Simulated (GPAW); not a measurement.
**AlAs (honeycomb monolayer): G0W0 with GPAW, start to end**

How does a plane-wave GW calculation on AlAs (honeycomb monolayer) run from the first input to the gap?

Main program and level: GPAW 26.7.0; PBE and many-body steps on it, plane waves.

## (1) The starting structure

The cell holds 2 atoms: 1 Al and 1 As. Its edges and angles: a = 3.828 Å, b = 3.828 Å, c = 11.400 Å, α = 90.0°, β = 90.0°, γ = 120.0°. Vacuum lies along c.

The start is a generated structure, not a measured one.

## (2) Relaxation

This step: GPAW 26.7.0; DFT, PBE, plane waves, PAW.

Gaps follow bond lengths, so the structure is brought to rest first.

run.py

```python
import json
import numpy as np
from gpaw.mpi import world
from ase import Atoms
from ase.constraints import FixSymmetry
from ase.filters import FrechetCellFilter
from ase.optimize import BFGS
from gpaw import GPAW, PW, FermiDirac

atoms = Atoms(['Al', 'As'],
    cell=[[3.8276449288, 0.0000000000, 0.0000000000],
      [-1.9138224644, 3.3148377450, 0.0000000000],
      [0.0000000000, 0.0000000000, 11.4000000000]],
    scaled_positions=[[0.3333333333, 0.6666666667, 0.4824561404],
      [0.6666666667, 0.3333333333, 0.5175438596]],
    pbc=(True, True, False))
atoms.set_constraint(FixSymmetry(atoms))
atoms.calc = GPAW(mode=PW(550),
    xc='PBE',
    kpts={'size': (9, 9, 1), 'gamma': True},
    occupations=FermiDirac(0.02),
    convergence={'density': 1e-5},
    txt='relax.txt')
steps = []
opt = BFGS(FrechetCellFilter(atoms, mask=[1, 1, 0, 0, 0, 1]), logfile='bfgs.log')
opt.attach(lambda: steps.append([atoms.get_potential_energy(), atoms.cell[:], atoms.positions.copy(), atoms.get_forces()]))
converged = opt.run(fmax=0.03, steps=50)
res = {'converged': bool(converged), 'steps': steps, 'cell': atoms.cell[:], 'frac': atoms.get_scaled_positions()}

if world.rank == 0:
    with open('result.json', 'w') as f:
        json.dump(res, f, default=lambda x: x.tolist())
```

Run with:

```bash
mpirun -n 4 gpaw python run.py
```

Numbers of over 12 decimals in the logs are rounded to 6 here.

Output:

```text
Step     Time          Energy          fmax
BFGS:    0        -8.021228        2.881341
BFGS:    1        -8.219174        1.754850
BFGS:    2        -8.351602        0.283794
BFGS:    3        -8.355792        0.035127
BFGS:    4        -8.355880        0.013845
```

Elapsed: 19 s, on 4 MPI ranks of Arm Neoverse V1, shared host; peak memory 0.9 GiB.

Relaxation path:

| step | energy less that of the first step (eV) | largest force (eV/Å) |
| --- | --- | --- |
| 1 | 0.0000 | 0.5962 |
| 2 | -0.1979 | 0.3554 |
| 3 | -0.3304 | 0.0664 |
| 4 | -0.3346 | 0.0209 |
| 5 | -0.3347 | 0.0138 |

The atoms that moved most (Å):

| atom | dx | dy | dz | length |
| --- | --- | --- | --- | --- |
| Al1 | 0.000 | 0.000 | -0.025 | 0.025 |
| As2 | 0.000 | 0.000 | 0.025 | 0.025 |

The relaxed structure:

```xyz
2
Lattice="4.0633 0.0000 0.0000 -2.0316 3.5189 0.0000 0.0000 0.0000 11.4000" Properties=species:S:1:pos:R:3
Al    0.0000    2.3459    5.4753
As    2.0316    1.1730    5.9248
```

## (3) Ground state

The ground-state density comes first.

run.py

```python
import json
import numpy as np
from gpaw.mpi import world
from ase import Atoms
from gpaw import GPAW, PW, FermiDirac

atoms = Atoms(['Al', 'As'],
    cell=[[4.0632744722, 0.0000000000, 0.0000000000],
      [-2.0316372361, 3.5188989155, 0.0000000000],
      [0.0000000000, 0.0000000000, 11.4000000000]],
    scaled_positions=[[0.3333333333, 0.6666666667, 0.4802851021],
      [0.6666666667, 0.3333333333, 0.5197158809]],
    pbc=(True, True, False))
calc = GPAW(mode=PW(450),
    xc='PBE',
    kpts={'size': (9, 9, 1), 'gamma': True},
    occupations=FermiDirac(0.001),
    nbands=-7,
    convergence={'density': 1e-6, 'bands': -3},
    maxiter=100,
    txt='gs.txt')
atoms.calc = calc
res = {'energy': atoms.get_potential_energy()}
kpts = calc.get_ibz_k_points()
res['kpts'] = kpts
res['eigenvalues'] = [calc.get_eigenvalues(kpt=k) for k in range(len(kpts))]
res['n_electrons'] = calc.get_number_of_electrons()
calc.write('gs.gpw')

if world.rank == 0:
    with open('result.json', 'w') as f:
        json.dump(res, f, default=lambda x: x.tolist())
```

Run with:

```bash
mpirun -n 4 gpaw python run.py
```

Output:

```text
__  _  _
 | _ |_)|_||  |
 |__||  | ||/\| - 26.7.0

Input parameters:
  mode=PW(ecut=450.000000),
  convergence={'density': 1e-06, 'bands': -3},
  kpts=MonkhorstPack(size=(9, 9, 1), gamma=True),
  maxiter=100,
  nbands=-7,
  occupations=Occupations(name='fermi-dirac', width=0.001, fixmagmom=False),
  xc=XC(name='PBE')
  [... matrices ...]
Diagonalizing LCAO Hamiltonian
Converting LCAO to pw mode

        Al  As

Atoms  # Å, Bohr magnetons
|   | symbol |         x |        y |        z |    initial magnetic moments |
| 0 |     Al | -0.000000 | 2.345933 | 5.475250 | ( 0.0000,  0.0000,  0.0000) |
| 1 |     As |  2.031637 | 1.172966 | 5.924761 | ( 0.0000,  0.0000,  0.0000) |

Unit cell  # Å
| periodic |         x |        y |         z |   lengths |     angles |
|      yes |  4.063274 | 0.000000 |  0.000000 |  4.063274 |  90.000000 |
|      yes | -2.031637 | 3.518899 |  0.000000 |  4.063274 |  90.000000 |
|       no |  0.000000 | 0.000000 | 11.400000 | 11.400000 | 120.000000 |

Number of symmetries: 6
Symmetry operations  # r_c * U_cc + t_c -> r_c
|   | kind |            matrix            |
| 0 |  σ   |  1, 1, 0,  0,-1, 0,  0, 0, 1 |
| 1 |  E   |  1, 0, 0,  0, 1, 0,  0, 0, 1 |
| 2 |  C3  |  0, 1, 0, -1,-1, 0,  0, 0, 1 |
| 3 |  σ   |  0,-1, 0, -1, 0, 0,  0, 0, 1 |
| 4 |  σ   | -1, 0, 0,  1, 1, 0,  0, 0, 1 |
| 5 |  C3  | -1,-1, 0,  1, 0, 0,  0, 0, 1 |

BZ-sampling:
  Number of BZ points: 81
  Number of IBZ points: 12

  Monkhorst-Pack size: [9, 9, 1]
  Monkhorst-Pack shift: [0, 0, 0]

K-points  # in reciprocal-cell coordinates
|     |                                coordinates |     weight |
|   0 | (  0.00000000,   0.00000000,   0.00000000) | 0.01234568 |
|   1 | (  0.11111111,   0.00000000,   0.00000000) | 0.07407407 |
|   2 | (  0.22222222,  -0.11111111,   0.00000000) | 0.07407407 |
|   3 | (  0.22222222,   0.00000000,   0.00000000) | 0.07407407 |
|   4 | (  0.33333333,  -0.11111111,   0.00000000) | 0.14814815 |
|   5 | (  0.33333333,   0.00000000,   0.00000000) | 0.07407407 |
|   6 | (  0.33333333,   0.33333333,   0.00000000) | 0.02469136 |
|   7 | (  0.44444444,  -0.22222222,   0.00000000) | 0.07407407 |
|   8 | (  0.44444444,  -0.11111111,   0.00000000) | 0.14814815 |
|   9 | (  0.44444444,   0.00000000,   0.00000000) | 0.07407407 |
| ... |                                            |            |
|  11 | (  0.44444444,   0.44444444,   0.00000000) | 0.07407407 |

Plane wave coefficients: 3561
Cutoff: 450.000000 eV

Spin-components: 1 (collinear spins)
Bands:           11
Projectors:      10
Spin-degeneracy: 2
Datatype:        complex128

  Storage: CPU
  Wave functions: 7_267_392 bytes (1_816_848 per core)
  Projectors: 13_874_112 bytes (3_468_528 per core)
  [... matrices ...]
Parallelization:
  kpt:    4
  domain: 1
  band:   1

Density:
  Valence electrons: 8.0
  Components: 1
  Grid points: [20 20 56]
  Charge: 0.0  # |e|

Potential:
  Grid points: [20 20 56]

species:
  Al:
    name:    Aluminium
    Z:       13.0
    valence: 3
    core:    10
    charge:  0.0  # [|e|]
    compensation charges:
      type: gauss
      rc: 0.34  # [Å]
      lmax: 2
    cutoffs:
      filter: 1.91  # [Å]
      core: 2.36  # [Å]
    projectors
    | kind |    occ | energy [eV] | rcut [Å] |
    |   3s |  2.000 |      -7.753 |    1.085 |
    |   3p |  1.000 |      -2.712 |    1.085 |
    |    s |        |      19.459 |    1.085 |
    |    p |        |      24.499 |    1.085 |
    |    d |        |       0.000 |    1.085 |

    Using partial waves for Al as LCAO basis

  As:
    name:    Arsenic
    Z:       33.0
    valence: 5
    core:    28
    charge:  0.0  # [|e|]
    compensation charges:
      type: gauss
      rc: 0.33  # [Å]
      lmax: 2
    cutoffs:
      filter: 1.87  # [Å]
      core: 2.96  # [Å]
    projectors
    | kind |    occ | energy [eV] | rcut [Å] |
    |   4s |  2.000 |     -14.487 |    1.058 |
    |   4p |  3.000 |      -5.196 |    1.058 |
    |    s |        |      12.725 |    1.058 |
    |    p |        |      22.016 |    1.058 |
    |    d |        |       0.000 |    1.058 |

    Using partial waves for As as LCAO basis

Reference energy: -68106.396865  # eV

eigensolver:
  PPCG
  Converge bands: -3
  niter=2

density mixing:
  MSR1-Mixer
  Pratt-step length: 0.05
  Maximum mixing coefficient: 0.75
  Old densities: 10
  SVD Regularization: 0.005
  Good broyden scale: 1.0
  Trust region scale: 1.0
  Backstep threshold: 4.0
  History deletion threshold: 6.0
  Fourier metric: weight=20.0, sigma=0.015

occupation numbers:
  Fermi-Dirac:
    width: 0.0010  # eV

poisson solver:
  ecut: 3600.000000  # eV

xc functional:
  name: PBE with 2 nearest neighbor stencil

Initialization done in: 0.746 s

convergence criteria:
- Maximum integral of absolute [dens]ity change: 1e-06 electrons / valence electron
- Maximum [total energy] change in last 3 cyles: 0.0005 eV / valence electron
- Maximum integral of absolute [eigenst]ate change: 4e-08 eV^2 / valence electron
maximum number of iterations: 100

SCF iterations
|iter     |     time |      energy | eigst |  dens |
|iter:   1|  |   -8.632370 | +0.84 |       |
|iter:   2|  |   -8.576691 | -0.23 | -0.76 |
|iter:   3|  |   -8.359388 | -0.84 | -0.79 |
|iter:   4|  |   -8.356803 | -1.65 | -1.41 |
|iter:   5|  |   -8.355261 | -2.81 | -1.82 |
|iter:   6|  |   -8.355288c| -3.65 | -2.05 |
|iter:   7|  |   -8.355349c| -4.61 | -2.64 |
|iter:   8|  |   -8.355350c| -5.71 | -3.54 |
|iter:   9|  |   -8.355350c| -6.74 | -4.16 |
|iter:  10|  |   -8.355350c| -7.28 | -4.77 |
|iter:  11|  |   -8.355350c| -7.78c| -5.39 |
|iter:  12|  |   -8.355350c| -8.26c| -6.13c|

Converged in 12 steps
SCF loop duration: 2.209 s (0.184 s/step)
Energy contributions relative to reference atoms: (reference = -68106.396865)
  [... matrices ...]
Energy contributions:
  Kinetic:          14.826761
  Coulomb:         -13.661872
  Zero:             -0.009655
  External:          0.000000
  Xc:               -9.510584
  Entropy:          -0.000000
  Spinorbit:         0.000000
  ----------------------------
  Free energy:      -8.355350
  Extrapolated:     -8.355350

dipole moment: (-0.500213, 0.288792, -0.088645)  # |e|*Ang

Fermi level: -2.287
Eigenvalues  # (at kpt = [0.000, 0.000, 0.000])
| band index |      eig [eV] | occ [0-2] |
|          0 |       -13.393 |     2.000 |
|          1 |        -4.587 |     2.000 |
|          2 |        -3.131 |     2.000 |
|          3 |        -3.131 |     2.000 |
|          4 |        -0.883 |     0.000 |
|          5 |         1.177 |     0.000 |
|          6 |         2.152 |     0.000 |
|          7 |         2.152 |     0.000 |
|          8 |         2.837 |     0.000 |
|          9 |         3.353 |     0.000 |
|         10 |         5.148 |     0.000 |

Gap: 1.676 eV
Transition (v -> c):
  (s=0, k=6, n=3, [0.33, 0.33, 0.00]) -> (s=0, k=0, n=4, [0.00, 0.00, 0.00])
Direct/indirect transitions are different
Direct gap: 2.149 eV
Transition at: (s=0, k=6, n=3, [0.33, 0.33, 0.00])
vacuum-level: 2.628  # V
# Writing to gs.gpw (mode='')
  [... matrices ...]
```

Elapsed: 4.8 s, on 4 MPI ranks; peak memory 0.68 GiB.

Numbers from this step:

```
total energy               : -8.355 eV
gap                        : 1.676 eV
k of the valence top       : 0.3333, 0.3333, 0
k of the conduction bottom : 0, 0, 0
least direct gap           : 2.149 eV
```

The gap is indirect, with the least direct gap 0.47 eV higher.

## (4) Empty states on the mesh, 9×9×1 mesh, 380 bands

The sums over transitions need many empty states on a uniform mesh; this step solves for them.

run.py

```python
import json
import numpy as np
from gpaw.mpi import world
from gpaw import GPAW

calc = GPAW('gs.gpw').fixed_density(kpts={'size': (9, 9, 1), 'gamma': True},
    parallel={'domain': 1, 'band': 1},
    txt='nscf.txt')
calc.diagonalize_full_hamiltonian(nbands=380)
calc.write('full.gpw', mode='all')
res = {}
kpts = calc.get_ibz_k_points()
res['kpts'] = kpts
res['eigenvalues'] = [calc.get_eigenvalues(kpt=k) for k in range(len(kpts))]
res['n_electrons'] = calc.get_number_of_electrons()

if world.rank == 0:
    with open('result.json', 'w') as f:
        json.dump(res, f, default=lambda x: x.tolist())
```

Run with:

```bash
mpirun -n 4 gpaw python run.py
```

Output:

```text
Diagonalizing LCAO Hamiltonian
Converting LCAO to pw mode
convergence criteria:
- Maximum integral of absolute [eigenst]ate change: 4e-08 eV^2 / valence electron
maximum number of iterations: 100

SCF iterations
|iter     |     time |      energy | eigst |  dens |
|iter:   1|  |             | +0.87 |       |
|iter:   2|  |             | -0.03 |       |
|iter:   3|  |             | -0.98 |       |
[...]
|iter:   8|  |             | -6.17 |       |
|iter:   9|  |             | -6.96 |       |
|iter:  10|  |             | -7.73c|       |
SCF steps: 10
  __  _  _
 | _ |_)|_||  |
 |__||  | ||/\| - 26.7.0

Input parameters:
  mode=PW(ecut=450.000000),
  convergence={'density': 1e-06, 'bands': -3},
  gpts=array([20, 20, 56]),
  kpts=MonkhorstPack(size=(9, 9, 1), gamma=True),
  maxiter=100,
  nbands=11,
  occupations=Occupations(name='fermi-dirac', width=0.001, fixmagmom=False),
  parallel={'domain': 1, 'band': 1},
  xc=XC(name='PBE')
Matrix size: 3511x3511
# Writing to full.gpw (mode='all')
  [... matrices ...]

timing:  # [seconds]
  Total: 114.057  # ━━━━━━━━━━━━━━━━━━━━━━━━━━━━━━━━━━━━━━━━━━━━━━━━━━━━━━━━━
```

Wall time 2 min (4 MPI ranks); peak memory 4.7 GiB; 7.8 min of CPU time.

Numbers from this step:

| Item | Value |
| --- | --- |
| gap | 1.676 eV |
| k of the valence top | 0.3333, 0.3333, 0 |
| k of the conduction bottom | 0, 0, 0 |
| least direct gap | 2.149 eV |
| k points computed | 12 |
| lowest point of the top converged band, above the valence top | 100.7975 eV |

On this mesh the gap is 1.676 eV.

## (5) Screening and self-energy, 9×9×1 mesh, 172 bands, screening to 60 eV

G0W0 replaces the xc potential by the self-energy, built once from these orbitals. Only a window of levels is corrected, while the sums run over the empty bands that the input names.

This step: G0W0 on PBE, plane waves, PAW.

run.py

```python
import json
import numpy as np
from gpaw.mpi import world
from gpaw.response.g0w0 import G0W0

gw = G0W0('full.gpw',
    filename='gw',
    kpts=[0, 6],
    bands=(2, 6),
    ecut=60,
    nbands=172,
    truncation='2D',
    integrate_gamma='sphere',
    q0_correction=True,
    frequencies={'type': 'nonlinear', 'domega0': 0.15, 'omega2': 15.0},
    eta=0.1,
    nblocksmax=True)
gw.calculate()
res = {mode: {k: v for k, v in r.items() if k != 'sigma_eskwn'}
       for mode, r in gw.all_results.items()}

if world.rank == 0:
    with open('result.json', 'w') as f:
        json.dump(res, f, default=lambda x: x.tolist())
```

Run with:

```bash
mpirun -n 4 gpaw python run.py
```

Output:

```text
Using integrator: PointIntegrator
NonLinearFrequencyDescriptor(from 0.000 to 72.497 eV, 162 points)
Nonperiodic BCs:  [False False  True]
Using integrator: PointIntegrator
NonLinearFrequencyDescriptor(from 0.000 to 72.497 eV, 162 points)
Nonperiodic BCs:  [False False  True]
Applying analytical 2D correction to W:
    Evaluating Gamma point contribution to W on a 13x13x1 grid
  ___  _ _ _
 |   || | | |
 | | || | | |
 |__ ||_____|
 |___|

BZ k-points: Symmetries present (total): 6

  [... matrices ...]
81 k-points: 9 x 9 x 1 Monkhorst-Pack grid
12 k-points in the irreducible part of the Brillouin zone
       k-points in crystal coordinates                weights
   0:     0.00000000    0.00000000    0.00000000          1/81
   1:     0.11111111    0.00000000    0.00000000          6/81
   2:     0.22222222   -0.11111111    0.00000000          6/81
   3:     0.22222222    0.00000000    0.00000000          6/81
   4:     0.33333333   -0.11111111    0.00000000         12/81
   5:     0.33333333    0.00000000    0.00000000          6/81
   6:     0.33333333    0.33333333    0.00000000          2/81
   7:     0.44444444   -0.22222222    0.00000000          6/81
   8:     0.44444444   -0.11111111    0.00000000         12/81
   9:     0.44444444    0.00000000    0.00000000          6/81
          ...
  11:     0.44444444    0.44444444    0.00000000          6/81

Distributing spins, k-points and bands (1 x 2 x 4) over 1 process
Number of blocks: 4

Quasi particle states:
k-points (IBZ indices): [0, 6]
Band range: (2, 6)
  [... matrices ...]
Computational parameters:
Plane wave cut-off: 60 eV
Number of bands: 172
Coulomb cutoff: 2D
Broadening: 0.1 eV

fxc modes: GW
Kernel: RPA
Using full-frequency real axis integration
Summing all q:

Calculating screened Coulomb potential
2D Coulomb truncation
NonLinearFrequencyDescriptor(from 0.000 to 72.497 eV, 162 points)
Removing empty qpoint cache files...

Calculating chi0 body with:
    Ground state adapter containing:
    Number of spins: 1
    Number of kpoints: 81
    Number of irreducible kpoints: 12
    Number of completely occupied states: 4
    Number of partially occupied states: 4
    Occupied states memory: 1.3671875 M / cpu

    Linear response parametrization:
    q_c: [0.0, 0.0, 0.0]
    Number of frequency points: 162
    Planewave cutoff: 60.0
    Number of bands: 172
    Number of planewaves: 189
    Broadening (eta): 0.1
    comm.size: 4
    kncomm.size: 1
    blockcomm.size: 4

    Memory estimate of potentially large arrays:
        chi0_wGG: 22.074898 M / cpu
Integrating chi0 body.

Symmetries of q_c:
    Direct symmetries (Uq -> q): 6
    Indirect symmetries (TUq -> q): 6
In total 12 allowed symmetries.

  [... matrices ...]
12 groups of equivalent kpoints. 85.185185% reduction.

Integral kind: spectral function
Integrating chi0 head and wings.

Symmetries of q_c:
    Direct symmetries (Uq -> q): 6
    Indirect symmetries (TUq -> q): 6
In total 12 allowed symmetries.

  [... matrices ...]
12 groups of equivalent kpoints. 85.185185% reduction.

Integral kind: spectral function wings

Calculating chi0 body with:
    Ground state adapter containing:
    Number of spins: 1
    Number of kpoints: 81
    Number of irreducible kpoints: 12
    Number of completely occupied states: 4
    Number of partially occupied states: 4
    Occupied states memory: 1.3671875 M / cpu

[... the further q-points ...]

Results:
f:      Occupation numbers
eps:     KS-eigenvalues [eV]
vxc:     KS vxc [eV]
exx:     Exact exchange [eV]
sigma:   Self-energies [eV]
dsigma:  Self-energy derivatives
Z:       Renormalization factors
qp:      QP-energies [eV]

k-point 0 (0): (0.000, 0.000, 0.000)                GW
band       f     eps     vxc     exx   sigma  dsigma       Z      qp
                                                                   GW
   2   1.000  -3.131 -13.840 -15.801   1.072  -0.364   0.733  -3.783
   3   1.000  -3.131 -13.840 -15.801   1.072  -0.364   0.733  -3.783
   4   0.000  -0.883 -11.792  -8.094  -2.616  -0.334   0.749  -0.072
   5   0.000   1.177  -5.917  -3.148  -2.239  -0.276   0.784   1.593

k-point 1 (6): (0.333, 0.333, 0.000)                GW
band       f     eps     vxc     exx   sigma  dsigma       Z      qp
                                                                   GW
   2   1.000  -5.749 -11.686 -14.852   2.002  -0.510   0.662  -6.519
   3   1.000  -2.559 -11.880 -13.792   0.905  -0.388   0.721  -3.285
   4   0.000  -0.410  -8.866  -5.244  -2.905  -0.379   0.725   0.110
   5   0.000   2.479  -6.892  -3.212  -3.097  -0.354   0.739   2.911
```

The job ended after 1.8 min (4 MPI ranks; peak memory 1.6 GiB; 7.1 min of CPU time).

This step gave:

| Property | Result |
| --- | --- |
| G0W0 gap on the points computed | 3.213 eV |
| least direct G0W0 gap on the computed points | 3.395 eV |
| Z at the valence top | 0.7206 |
| Z at the conduction bottom | 0.7494 |
| starting gap on the mesh | 1.676 eV |
| k of the valence top | 0.3333, 0.3333, 0 |
| k of the conduction bottom | 0, 0, 0 |

The gap on the mesh goes from 1.68 eV to 3.21 eV, a correction of +1.54 eV.

Limits: finite bands, cutoff and mesh; no spin-orbit coupling. v1 is the top filled band, c1 the lowest empty one. Levels before and after the correction, in eV, zero at the valence-band top of each column:

|  | conduction bottom | valence top |
| --- | --- | --- |
| Kohn-Sham | 1.68 | 0.00 |
| G0W0 | 3.21 | 0.00 |

|  | level | energy (eV) |
| --- | --- | --- |
| Kohn-Sham | Γ v2-v1 | -0.572 |
| Kohn-Sham | Γ c1 | 1.676 |
| Kohn-Sham | Γ c2 | 3.737 |
| Kohn-Sham | (0.333 0.333 0) v2 | -3.189 |
| Kohn-Sham | (0.333 0.333 0) v1 | 0.000 |
| Kohn-Sham | (0.333 0.333 0) c1 | 2.149 |
| Kohn-Sham | (0.333 0.333 0) c2 | 5.038 |
| G0W0 | Γ v2-v1 | -0.498 |
| G0W0 | Γ c1 | 3.213 |
| G0W0 | Γ c2 | 4.878 |
| G0W0 | (0.333 0.333 0) v2 | -3.234 |
| G0W0 | (0.333 0.333 0) v1 | 0.000 |
| G0W0 | (0.333 0.333 0) c1 | 3.395 |
| G0W0 | (0.333 0.333 0) c2 | 6.196 |

## (6) Where the time went

Times are wall times on 4 MPI ranks of Arm Neoverse V1, shared host, good to a factor of about two.

| step | time | share | memory (GiB) |
| --- | --- | --- | --- |
| relaxation | 19 s | 8 % | 0.9 |
| ground state | 4.8 s | 2 % | 0.68 |
| empty states on the mesh | 2 min | 47 % | 4.7 |
| screening and self-energy | 1.8 min | 43 % | 1.6 |

## (7) What came out

```json
{"PBE gap": "1.68 eV, indirect", "G0W0 gap on the mesh": "3.21 eV", "GW settings": "9×9×1 mesh, 172 bands, screening to 60 eV, full frequency, Hilbert transform", "known limits": "not at the basis limit; no spin-orbit coupling"}
```

**Reading.** G0W0 moves the gap on the mesh from 1.68 eV to 3.21 eV (+1.54 eV), with Z of 0.72 and 0.75 at the edges. Only 2 of the mesh's irreducible points were corrected, so a valley elsewhere could overtake. Bands and cutoff are finite, so the gap is not at the basis limit. The miss can reach some tenths of an eV and take either sign; the mesh is an error of its own. These stock PAW sets were not made for GW; the filled d or f shell of As lies in the frozen core, which bears on start and correction. In the G0W0 run levels were corrected at 2 k points alone, so a gap called «on the mesh» is the least over those, and an edge elsewhere would be missed. The many-body steps are scalar-relativistic: spin-orbit coupling is not in them.

[Paths, hosts, dates, memory and timing lines, banners, echoed tables and standing remarks are left out of the program output.]

[Logs are printed without paths, hosts, clocks, repeated set-up lines and the standing remarks that a program may print on its own settings, such as how far it seeks lower states.]

[Runs of the session that timed out or met a known fault of the program may be left out.]

[Hosts, paths, dates, database ids (printed as entryN), source tags and the programs' standing remarks are cut or masked in the printed files.]
